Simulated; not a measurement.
**GaN (F-43m): zone-centre modes under pressure**

Aim: how do the optical modes of GaN (F-43m) move with volume?

Main program and level: unnamed code; DFT LDA, scalar-relativistic, plane waves, PAW; PAW set soft_1.

## Step 1: The starting structure

The structure is cubic, space group F-43m (No. 216). The conventional cell has a = 4.507 Å, b = 4.507 Å, c = 4.507 Å, α = 90.00°, β = 90.00°, γ = 90.00°. Nearest to N lie 4 Ga at 1.95 Å. Ga has 4 N at 1.95 Å nearest. Farther neighbours and most contacts between anions are not listed.

Structure file:

```
N Ga
1.0
     0.00000    2.25350    2.25350
     2.25350    0.00000    2.25350
     2.25350    2.25350    0.00000
N Ga
1 1
Direct
  0.25000 0.25000 0.25000
  0.00000 0.00000 0.00000
```

## Step 2: Bringing the structure to rest

The cell and atoms are relaxed, since residual forces and stress would shift the frequencies.

File input.yaml:

```yaml
crystal:
  lattice:
    - [0.0, 2.2535006075, 2.2535006075]
    - [2.2535006075, 0.0, 2.2535006075]
    - [2.2535006075, 2.2535006075, 0.0]
  atoms:
    - { symbol: "N", position: [0.25, 0.25, 0.25] }
    - { symbol: Ga, position: [0.0, 0.0, 0.0] }
kpoints:
  mp_grid: { grid: [10, 10, 10] }
hamiltonian:
  xc: lda
  pseudopotentials: { kind: paw, paw: { folder: soft_1 }, xc_functional: pbe }
scf:
  occupations: { method: gaussian, width: 0.02 }
output:
  forces: true
  stress: true
  eigenvalues: true
  write_density: true
  write_potential: true
  elf: true
  volumetric_format: npy
relax:
  adjacent_minimum: "off"
  f_tol: 0.005
  max_steps: 80
  cell: { stress_tol: 0.05 }
```

Run with:

```bash
dft run input.yaml --threads 4 --pin off --max-ram 10240MiB --backend cpu --events-out ev --progress --plain --runs-dir out
```

Numbers of over 12 decimals in the logs are rounded to 6 here.

What it wrote:

```text
Engine: dft, x86_64-unknown-linux-gnu
Pseudopotentials: kind: paw
Pseudopotential: N, paw, valence charge 5, recommended cutoff 420 eV (normal), soft_1/N.paw
Pseudopotential: Ga, paw, valence charge 13, recommended cutoff 420 eV (normal), soft_1/Ga.paw
Functional definition: SPW92
  exchange = slater_x
  correlation = pw_c
Crystal: 2 atoms, lattice volume = 22.888 Å³
Basis set: ecut = 420 eV, 459 PW (Γ)
Bands: 13, of which v1, the nominal top of the filled ones, is band 9 counted from 1 (8 counted from 0)
Symmetry: 24 space group operations
Space group: F-43m (ITA 216), of the structure as read, at distance tolerance 2.8e-5 Å
k-points: 47 of 1000 (time reversal used)
Non-local potential: N, projectors of the file, l = 0: 2, l = 1: 2, l = 2: 1
Non-local potential: Ga, projectors of the file, l = 0: 2, l = 1: 2, l = 2: 3, l = 3: 1
PAW form: soft (Blöchl's): semilocal exchange-correlation on the pseudo side does not see the compensation charge
PAW frozen core: N, regenerated for the run's functional, and the local potential with it (the file was generated under x = pbe(κ = 0.804, μ = 0.219515), c = pbe(β = 0.066725))
PAW frozen core: Ga, regenerated for the run's functional, and the local potential with it (the file was generated under x = pbe(κ = 0.804, μ = 0.219515), c = pbe(β = 0.066725))
PAW one-centre angular grid: N, 110 points (default); XC on 64 Gauss nodes
PAW one-centre angular grid: Ga, 590 points (default); XC on 64 Gauss nodes
Initial density: superposition of atomic densities (chi_scale 0.1, normalization cell, long waves kept (reshape's long-wave potential 0.00 eV rms))
Initial wavefunctions: pseudopotential atomic-orbital guess
Functional: x = slater, c = lda
SCF iter   1: F=—  HF=-4082.668763 eV  |F-HF|=—  |Δ(HF+E_count)|=         —  Δρ=1.02e-1  dr2=2.07e0  ethr=3.10e-3  ⟨swp⟩=4.8  Hψ=3139  notcnv=0
preconditioner: auto → none  [insulator: Δε(μ)=2.582 eV  Ē_g=19.053 eV  σ=0.020 eV  W_gap=1.00  n_scr=8 (ndim 8)  ℏωp=32.9 eV  f_vac=0.000  D(μ)=0.00/eV (n_scr^D=0)  ε∞_Penn≈4.0]
SCF iter   2: F=—  HF=-4082.150932 eV  |F-HF|=—  |Δ(HF+E_count)|=   5.18e-1  Δρ=3.89e-2  dr2=2.88e-1  ethr=3.10e-3  ⟨swp⟩=2.6  Hψ=1415  notcnv=0
SCF iter   3: F=—  HF=-4082.079172 eV  |F-HF|=—  |Δ(HF+E_count)|=   7.18e-2  Δρ=1.14e-2  dr2=1.19e-2  ethr=1.60e-3  ⟨swp⟩=2.9  Hψ=1164  notcnv=0
SCF iter   4: F=—  HF=-4082.071535 eV  |F-HF|=—  |Δ(HF+E_count)|=   7.64e-3  Δρ=1.81e-3  dr2=3.04e-4  ethr=6.64e-5  ⟨swp⟩=2.0  Hψ=1273  notcnv=0
SCF iter   5: F=—  HF=-4082.071384 eV  |F-HF|=—  |Δ(HF+E_count)|=   1.51e-4  Δρ=2.82e-4  dr2=6.51e-6  ethr=1.69e-6  ⟨swp⟩=2.0  Hψ=1216  notcnv=0
SCF iter   6: F=—  HF=-4082.071387 eV  |F-HF|=—  |Δ(HF+E_count)|=   2.96e-6  Δρ=1.69e-5  dr2=3.24e-8  ethr=5.56e-10  ⟨swp⟩=6.2  Hψ=4017  notcnv=0
SCF iter   7: F=-4082.071387 eV  HF=-4082.071387 eV  |F-HF|=2.73e-12  |Δ(HF+E_count)|=   4.62e-9  Δρ=1.03e-6  dr2=9.89e-11  ethr=1.80e-10  ⟨swp⟩=4.3  Hψ=3251  notcnv=0
SCF 1 converged in 7 iterations: F = -4082.071387 eV  dr2 = 9.89e-11
  greatest PAW one-centre occupation: 0.996 electrons in one spin orbital (limit 2), on the Ga atom at site 1 (counted from 0), in its partial waves of l = 2
relax step   1: F+E_penalty+E_count = -4082.07138677 eV  Δ(F+E_penalty+E_count) = +0.000e0 eV  max|allowed force component| = 1.966e-17 eV/Å  Δτ_max = 0.0000 Å  P = -6.500 GPa  Ω = 22.888 Å³  (7 SCF iters, dr2 threshold 1.00e-7 eV, accepted)
Crystal: 2 atoms, lattice volume = 22.421 Å³
Basis set: ecut = 420 eV, 411 PW (Γ)
Initial density: handed on by an earlier stage of this run
Initial wavefunctions: those handed on with the density
iter 1 solved again at ethr=2.24e-5 eV; its pass at ethr=3.10e-3 eV (dr2=4.02e-3 eV) is discarded
SCF iter   1: F=—  HF=-4082.087157 eV  |F-HF|=—  |Δ(HF+E_count)|=         —  Δρ=4.12e-3  dr2=4.09e-3  ethr=2.24e-5  ⟨swp⟩=1.0  Hψ=3928  notcnv=0
preconditioner: auto → none  [insulator: Δε(μ)=1.904 eV  Ē_g=18.830 eV  σ=0.020 eV  W_gap=1.00  n_scr=8 (ndim 8)  ℏωp=33.3 eV  f_vac=0.000  D(μ)=0.00/eV (n_scr^D=0)  ε∞_Penn≈4.1]
SCF iter   2: F=—  HF=-4082.086099 eV  |F-HF|=—  |Δ(HF+E_count)|=   1.06e-3  Δρ=1.34e-3  dr2=4.96e-4  ethr=2.24e-5  ⟨swp⟩=2.7  Hψ=1027  notcnv=0
SCF iter   3: F=—  HF=-4082.085974 eV  |F-HF|=—  |Δ(HF+E_count)|=   1.25e-4  Δρ=3.72e-4  dr2=1.44e-5  ethr=2.75e-6  ⟨swp⟩=2.6  Hψ=979  notcnv=0
SCF iter   4: F=—  HF=-4082.085965 eV  |F-HF|=—  |Δ(HF+E_count)|=   9.02e-6  Δρ=1.07e-4  dr2=1.07e-6  ethr=8.00e-8  ⟨swp⟩=2.1  Hψ=958  notcnv=0
iter 5 did not close the SCF: its close was put off for the readings that it lacked (scf_convergence_deferred on its scf_iter line)
SCF iter   5: F=-4082.085965 eV  HF=-4082.085965 eV  |F-HF|=4.37e-9  |Δ(HF+E_count)|=   9.97e-8  Δρ=1.09e-5  dr2=9.01e-9  ethr=5.94e-9  ⟨swp⟩=2.1  Hψ=1030  notcnv=0
SCF iter   6: F=-4082.085965 eV  HF=-4082.085965 eV  |F-HF|=1.41e-11  |Δ(HF+E_count)|=   6.43e-9  Δρ=8.38e-7  dr2=8.51e-11  ethr=5.01e-11  ⟨swp⟩=4.0  Hψ=3140  notcnv=0
SCF 2 converged in 6 iterations: F = -4082.085965 eV  dr2 = 8.51e-11
relax step   2: F+E_penalty+E_count = -4082.08596511 eV  Δ(F+E_penalty+E_count) = -1.458e-2 eV  max|allowed force component| = 4.742e-17 eV/Å  Δτ_max = 0.0000 Å  P = -2.697 GPa  Ω = 22.421 Å³  energy of the carried Pulay correction = +1.081e-3 eV  (6 SCF iters, dr2 threshold 2.00e-7 eV, accepted)
Crystal: 2 atoms, lattice volume = 22.102 Å³
iter 1 solved again at ethr=1.11e-5 eV; its pass at ethr=3.10e-3 eV (dr2=2.00e-3 eV) is discarded
SCF iter   1: F=—  HF=-4082.089884 eV  |F-HF|=—  |Δ(HF+E_count)|=         —  Δρ=2.94e-3  dr2=2.04e-3  ethr=1.11e-5  ⟨swp⟩=1.4  Hψ=3579  notcnv=0
preconditioner: auto → none  [insulator: Δε(μ)=1.988 eV  Ē_g=18.939 eV  σ=0.020 eV  W_gap=1.00  n_scr=8 (ndim 8)  ℏωp=33.5 eV  f_vac=0.000  D(μ)=0.00/eV (n_scr^D=0)  ε∞_Penn≈4.1]
SCF iter   2: F=—  HF=-4082.089352 eV  |F-HF|=—  |Δ(HF+E_count)|=   5.32e-4  Δρ=9.57e-4  dr2=2.48e-4  ethr=1.11e-5  ⟨swp⟩=2.6  Hψ=1011  notcnv=0
SCF iter   3: F=—  HF=-4082.089289 eV  |F-HF|=—  |Δ(HF+E_count)|=   6.23e-5  Δρ=2.92e-4  dr2=8.83e-6  ethr=1.38e-6  ⟨swp⟩=2.9  Hψ=1004  notcnv=0
SCF iter   4: F=—  HF=-4082.089283 eV  |F-HF|=—  |Δ(HF+E_count)|=   6.29e-6  Δρ=8.23e-5  dr2=6.01e-7  ethr=4.90e-8  ⟨swp⟩=2.2  Hψ=974  notcnv=0
iter 5 did not close the SCF: its close was put off for the readings that it lacked (scf_convergence_deferred on its scf_iter line)
SCF iter   5: F=-4082.089283 eV  HF=-4082.089283 eV  |F-HF|=1.08e-9  |Δ(HF+E_count)|=   8.80e-8  Δρ=6.34e-6  dr2=3.18e-9  ethr=3.34e-9  ⟨swp⟩=2.0  Hψ=855  notcnv=0
SCF iter   6: F=-4082.089283 eV  HF=-4082.089283 eV  |F-HF|=1.09e-10  |Δ(HF+E_count)|=   2.05e-9  Δρ=8.34e-7  dr2=1.01e-10  ethr=1.76e-11  ⟨swp⟩=4.0  Hψ=3087  notcnv=0
SCF 3 converged in 6 iterations: F = -4082.089283 eV  dr2 = 1.01e-10
relax step   3: F+E_penalty+E_count = -4082.08928301 eV  Δ(F+E_penalty+E_count) = -3.318e-3 eV  max|allowed force component| = 5.782e-18 eV/Å  Δτ_max = 0.0000 Å  P = +0.160 GPa  Ω = 22.102 Å³  energy of the carried Pulay correction = +1.833e-3 eV  (6 SCF iters, dr2 threshold 2.00e-7 eV, accepted)
[...]
relax step   4: F+E_penalty+E_count = -4082.08924968 eV  Δ(F+E_penalty+E_count) = +3.333e-5 eV  max|allowed force component| = 2.544e-17 eV/Å  Δτ_max = 0.0000 Å  P = -0.004 GPa  Ω = 22.119 Å³  energy of the carried Pulay correction = +1.791e-3 eV  (6 SCF iters, accepted)
[...]
relax step   5: F+E_penalty+E_count = -4082.08780461 eV  Δ(F+E_penalty+E_count) = +1.445e-3 eV  max|allowed force component| = 1.850e-17 eV/Å  Δτ_max = 0.0000 Å  P = -0.107 GPa  Ω = 22.119 Å³  stress off target by 1.07e-1 GPa  SCF on the basis re-selected at this cell (its energy is not comparable with the rows above)  (6 SCF iters)
[...]
relax step   6: F+E_penalty+E_count = -4082.08783562 eV  Δ(F+E_penalty+E_count) = -3.101e-5 eV  max|allowed force component| = 2.486e-17 eV/Å  Δτ_max = 0.0000 Å  P = -0.001 GPa  Ω = 22.108 Å³  energy of the carried Pulay correction = +2.715e-5 eV  (6 SCF iters, accepted)
iter 1 solved again at ethr=2.05e-8 eV; its pass at ethr=3.10e-3 eV (dr2=3.69e-6 eV) is discarded
SCF iter   1: F=—  HF=-4082.087778 eV  |F-HF|=—  |Δ(HF+E_count)|=         —  Δρ=5.47e-6  dr2=9.91e-10  ethr=2.05e-8  ⟨swp⟩=3.2  Hψ=4954  notcnv=0
preconditioner: auto → none  [insulator: Δε(μ)=1.961 eV  Ē_g=18.927 eV  σ=0.020 eV  W_gap=1.00  n_scr=8 (ndim 8)  ℏωp=33.5 eV  f_vac=0.000  D(μ)=0.00/eV (n_scr^D=0)  ε∞_Penn≈4.1]
SCF iter   2: F=—  HF=-4082.087778 eV  |F-HF|=—  |Δ(HF+E_count)|=   5.79e-7  Δρ=2.80e-6  dr2=2.96e-10  ethr=5.50e-12  ⟨swp⟩=2.0  Hψ=1026  notcnv=0
SCF iter   3: F=—  HF=-4082.087778 eV  |F-HF|=—  |Δ(HF+E_count)|=  1.42e-10  Δρ=6.43e-7  dr2=2.18e-11  ethr=1.64e-12  ⟨swp⟩=2.2  Hψ=1005  notcnv=0
iter 4 did not close the SCF: its close was put off for the readings that it lacked (scf_convergence_deferred on its scf_iter line)
SCF iter   4: F=-4082.087778 eV  HF=-4082.087778 eV  |F-HF|=9.09e-13  |Δ(HF+E_count)|=  2.18e-11  Δρ=1.49e-7  dr2=1.40e-12  ethr=1.00e-12  ⟨swp⟩=2.0  Hψ=833  notcnv=0
iter 5 did not close the SCF: its close was put off for the readings that it lacked (scf_convergence_deferred on its scf_iter line)
SCF iter   5: F=-4082.087778 eV  HF=-4082.087778 eV  |F-HF|=9.09e-13  |Δ(HF+E_count)|=  9.09e-13  Δρ=1.25e-8  dr2=7.96e-15  ethr=1.00e-12  ⟨swp⟩=1.0  Hψ=611  notcnv=0
iter 6 did not close the SCF: its close was put off for the readings that it lacked (scf_convergence_deferred on its scf_iter line)
SCF iter   6: F=-4082.087778 eV  HF=-4082.087778 eV  |F-HF|=1.82e-12  |Δ(HF+E_count)|=  4.55e-13  Δρ=1.60e-9  dr2=2.24e-16  ethr=1.00e-12  ⟨swp⟩=1.0  Hψ=611  notcnv=0
iter 7 did not close the SCF: its close was put off for the readings that it lacked (scf_convergence_deferred on its scf_iter line)
SCF iter   7: F=-4082.087778 eV  HF=-4082.087778 eV  |F-HF|=0.00e0  |Δ(HF+E_count)|=  4.55e-13  Δρ=2.20e-10  dr2=5.73e-18  ethr=1.00e-12  ⟨swp⟩=1.0  Hψ=611  notcnv=0
SCF iter   8: F=-4082.087778 eV  HF=-4082.087778 eV  |F-HF|=4.55e-13  |Δ(HF+E_count)|=  9.09e-13  Δρ=3.07e-11  dr2=1.30e-19  ethr=1.00e-12  ⟨swp⟩=1.2  Hψ=1463  notcnv=0
SCF 7 converged in 8 iterations: F = -4082.087778 eV  dr2 = 1.30e-19
relax step   7: F+E_penalty+E_count = -4082.08777815 eV  Δ(F+E_penalty+E_count) = +5.747e-5 eV  max|allowed force component| = 1.388e-17 eV/Å  Δτ_max = 0.0000 Å  P = -0.001 GPa  Ω = 22.108 Å³  stress off target by 1.39e-3 GPa  SCF on the basis re-selected at this cell (its energy is not comparable with the rows above)  (8 SCF iters)
basis re-selected at this cell: Δ(F+E_penalty+E_count) = +5.747e-5 eV, ΔP = -0.001 GPa vs the last step (what re-selecting the basis moved, of the pressure what is left beyond the Pulay correction that the steps carried, after the strain that the cell walked since its last selection, with what the two solves' SCF thresholds leave and, on support functions, any second-order correction that the steps lacked; it is no m [...]
SCF converged after 8 iterations
Free energy (F): -4082.087778 eV
Harris-Foulkes:  -4082.087778 eV  (|F-HF|=4.55e-13)
Internal energy: -4082.087778 eV  (E = F + TS)
E sigma→0 (E₀):  -4082.087778 eV
Fermi energy:    10.786263 eV
--- Per-component energies (eV) ---
  E_band       = -4.800312
  E_kinetic    = 241.784931
  E_local      = -1390.188631  (includes V_loc(G=0)·N_el)
  E_nonlocal   = -51.791858
  E_hartree    = 883.352145
  E_xc         = -121.845786
  E_vxc        = -131.438246  (∫ρ·V_xc dr)
  E_paw        = -2039.317283  (= ΣΔE_a)
  E_vpaw       = -439.871437  (= ΣTr[D̂ρ^β])
  E_aug_tail   = 0.000639  (compensation charges beyond the density's cutoff)
  E_ewald      = -1605.890460
  E_core_change = 1.808525  (= ΣΔE_core)
  E_smearing   = -0.000000  (= −TS)
  E_closure    = -0.000000  (closes the sum)
  Σ components = -4082.087778   (vs F -4082.087778, Δ=0.00e0)
--- Forces (eV/Å), atoms counted from 1 ---
  atom   1  N     -0.00000000    -0.00000000     0.00000000
  atom   2  Ga    -0.00000000     0.00000000     0.00000000
  max |Σ_I F_I| component: 8.79e-17 eV/Å
--- Stress (GPa, compression-positive) ---
       -0.001386      -0.000000      -0.000000
       -0.000000      -0.001386       0.000000
       -0.000000       0.000000      -0.001386
  P = ⅓ Tr σ = -0.0014 GPa (-0.014 kbar)
--- Band table (eV; the first three rows and the last of 47) ---
  k-point 0: bands = [... 5 lower, -3.4683, 9.8055, 9.8055, 9.8055, 11.7668, 20.1474, 20.1474, 20.1474]
  k-point 1: bands = [... 5 lower, -3.4698, 8.7244, 9.6920, 9.6920, 12.5799, 19.6436, 20.3182, 20.3182]
  k-point 2: bands = [... 5 lower, -3.4687, 6.8628, 9.4143, 9.4143, 13.6387, 18.8623, 20.5904, 20.5904]
  k-point 46: bands = [... 5 lower, -1.3030, 3.8369, 6.0209, 6.0263, 15.6019, 18.1657, 20.6834, 20.9635]
--- Relaxed structure (5 steps of the walk, 5 accepted, 2 SCFs on fresh bases) ---
  F+E_penalty+E_count = -4082.08777815 eV   max|allowed force component| = 1.388e-17 eV/Å   (the final SCF, on the basis selected at the relaxed cell)
  cell:  # Å, volume = 22.1077 Å³
    - [0, 2.227603, 2.227603]
    - [2.227603, 0, 2.227603]
    - [2.227603, 2.227603, 0]
  atoms:
    - { symbol: N, position: [0.25, 0.25, 0.25] }
    - { symbol: Ga, position: [0, 0, 0] }
```

It took 3.4 s on 4 threads of INTEL XEON PLATINUM 8581C at 2.30GHz (Emerald Rapids), shared host; peak memory 0.39 GiB; 12 s of CPU time.

Step by step:

```csv
step,energy less that of the first step (eV),largest force component (eV/Å),pressure (GPa),volume (Å³)
1,0.0000,0.0000,-6.50,22.89
2,-0.0146,0.0000,-2.70,22.42
3,-0.0179,0.0000,0.16,22.10
4,-0.0179,0.0000,0.00,22.12
5*,-0.0164,0.0000,-0.11,22.12
6,-0.0164,0.0000,0.00,22.11
7*,-0.0164,0.0000,0.00,22.11
```

Relaxation steps marked * repeat the geometry before them on a plane-wave basis chosen anew for their cell, so energy and pressure can jump there.

Forces are held to the 24 operations that the run works with; a distortion that breaks them can't arise in this run.

```csv
"conventional cell, symmetrised",before,after,change
a (Å),4.507,4.455,-1.1 %
b (Å),4.507,4.455,-1.1 %
c (Å),4.507,4.455,-1.1 %
volume (Å³/atom),11.44,11.05,-3.4 %
```

The relaxed structure:

```
N Ga
1.0
     0.00000    2.22760    2.22760
     2.22760    0.00000    2.22760
     2.22760    2.22760    0.00000
N Ga
1 1
Cartesian
  1.1138 1.1138 1.1138
  0.0000 0.0000 0.0000
```

This step gave:

```
pressure          : -0.001386 GPa
gap on the k-mesh : 1.961 eV
volume per atom   : 11.05 Å³
```

ELF in the ac plane of a cell with a along [110], b along [-110] and c along [001] of the cube at fractional y = 0.000, with atoms of N and Ga within 0.2 Å of it. It is the smooth field of the valence electrons, not physical close to the nuclei.

Ten even steps from '0' (0.02) to '9' (0.78), each cell a mean:
```
013798520013798520
127989941127989941
249835962249835962
148857962148857962
026999840026999840
002576410002576410
000122100000122100
000000000000000000
110000011110000011
221000122221000122
012111221012111221
002344210002344210
```
Columns run along a (6.3 Å), rows up along c (4.5 Å), edges of the conventional cell, whose origin can differ from the input's. Atoms in or near the plane, at fractional coordinates: N at (0.75, 0.75), N at (0.25, 0.75), Ga at (0.50, 0.00), Ga at (0.00, 0.00).

Electrostatic potential energy in the ac plane of a cell with a along [110], b along [-110] and c along [001] of the cube at fractional y = 0.000, with atoms of N and Ga within 0.2 Å of it. With pseudopotentials it is smooth inside the atoms' cores, unlike the true potential.

Ten even steps from '0' (-33 eV) to '9' (47 eV), each cell a mean:
```
974445459974445459
544312445544312445
444100244444100244
554100355554100355
555433555555433555
555555555555555555
555555555555555555
555555555555555555
555555555555555555
445555544445555544
754555446754555446
984555459984555459
```
Columns run along a (6.3 Å; values clipped at the 3rd and 97th percentile), rows up along c (4.5 Å), edges of the conventional cell, whose origin can differ from the input's. Atoms in or near the plane, at fractional coordinates: N at (0.75, 0.75), N at (0.25, 0.75), Ga at (0.50, 0.00), Ga at (0.00, 0.00).

Valence density in the ac plane of a cell with a along [110], b along [-110] and c along [001] of the cube at fractional y = 0.000, with atoms of N and Ga within 0.2 Å of it. It is the smooth field of the valence electrons, not physical close to the nuclei.

Values in e/Å³, 7 rows by 16 columns, each cell a mean:
```
12  3  1  1  1  1  1  8 12  3  1  1  1  1  1  8
 0  0  1  3  3  2  1  0  0  0  1  3  3  2  1  0
 0  0  1  2  2  1  0  0  0  0  1  2  2  1  0  0
 0  0  0  0  0  0  0  0  0  0  0  0  0  0  0  0
 0  0  0  0  0  0  0  0  0  0  0  0  0  0  0  0
 1  0  0  0  0  0  0  1  1  0  0  0  0  0  0  1
22  4  0  0  0  0  1 13 22  4  0  0  0  0  1 13
```
Columns run along a (6.3 Å), rows up along c (4.5 Å), edges of the conventional cell, whose origin can differ from the input's. Atoms in or near the plane, at fractional coordinates: N at (0.75, 0.75), N at (0.25, 0.75), Ga at (0.50, 0.00), Ga at (0.00, 0.00).

In this step the volume went from 11.44 to 11.05 Å³/atom.

## Step 3: Tight relaxation

Phonons need small forces and stress, so the relaxation is finished with tight tolerances on 12×12×12 k points.

File input.yaml:

```yaml
crystal:
  lattice:
    - [0.0, 2.227602518, 2.227602518]
    - [2.227602518, 0.0, 2.227602518]
    - [2.227602518, 2.227602518, 0.0]
  atoms:
    - { symbol: "N", position: [0.25, 0.25, 0.25] }
    - { symbol: Ga, position: [0.0, 0.0, 0.0] }
kpoints:
  mp_grid: { grid: [12, 12, 12] }
hamiltonian:
  xc: lda
  pseudopotentials: { kind: paw, paw: { folder: soft_1 }, xc_functional: pbe }
scf:
  occupations: { method: fixed }
output:
  forces: true
  stress: true
  eigenvalues: true
relax:
  adjacent_minimum: "off"
  f_tol: 0.001
  max_steps: 60
  cell: { stress_tol: 0.01 }
```

What it wrote:

```text
[...]
Crystal: 2 atoms, lattice volume = 22.108 Å³
Basis set: ecut = 420 eV, 411 PW (Γ)
Bands: 13, of which v1, the nominal top of the filled ones, is band 9 counted from 1 (8 counted from 0)
Symmetry: 24 space group operations
[...]
k-points: 72 of 1728 (time reversal used)
[...]
k-point 71: bands = [... 5 lower, -1.2721, 3.8936, 5.9120, 5.9422, 15.9946, 18.3826, 20.2309, 20.8609]
--- Relaxed structure (1 steps of the walk, 1 accepted, 1 SCFs on fresh bases) ---
[...]
cell:  # Å, volume = 22.1077 Å³
    - [0.0, 2.227602518, 2.227602518]
    - [2.227602518, 0.0, 2.227602518]
    - [2.227602518, 2.227602518, 0.0]
  atoms:
    - { symbol: N, position: [0.250000, 0.250000, 0.250000] }
    - { symbol: Ga, position: [0.0, 0.0, 0.0] }
[key lines of the parts left out:]
SCF converged after 5 iterations
Free energy (F): -4082.087848 eV
Fermi energy:    9.805453 eV
P = ⅓ Tr σ = -0.0007 GPa (-0.007 kbar)
```

It took 0.87 s on 4 threads; peak memory 0.38 GiB.

Little changed from the start: no atom moved by 0.005 Å and no cell edge by 0.1 %.

This step gave:

```yaml
pressure: -7.37e-4 GPa
```

The forces vanish by symmetry and the pressure is -0.001 GPa, within the tolerances set. The cell now holds 11.05 Å³/atom.

(Part 1 of 3 ends here.)

[Logs are printed without paths, hosts, clocks, repeated set-up lines and the standing remarks that a program may print on its own settings, such as how far it seeks lower states.]

[Hosts, paths, dates, database ids (printed as entryN), source tags and the programs' standing remarks are cut or masked in the printed files.]
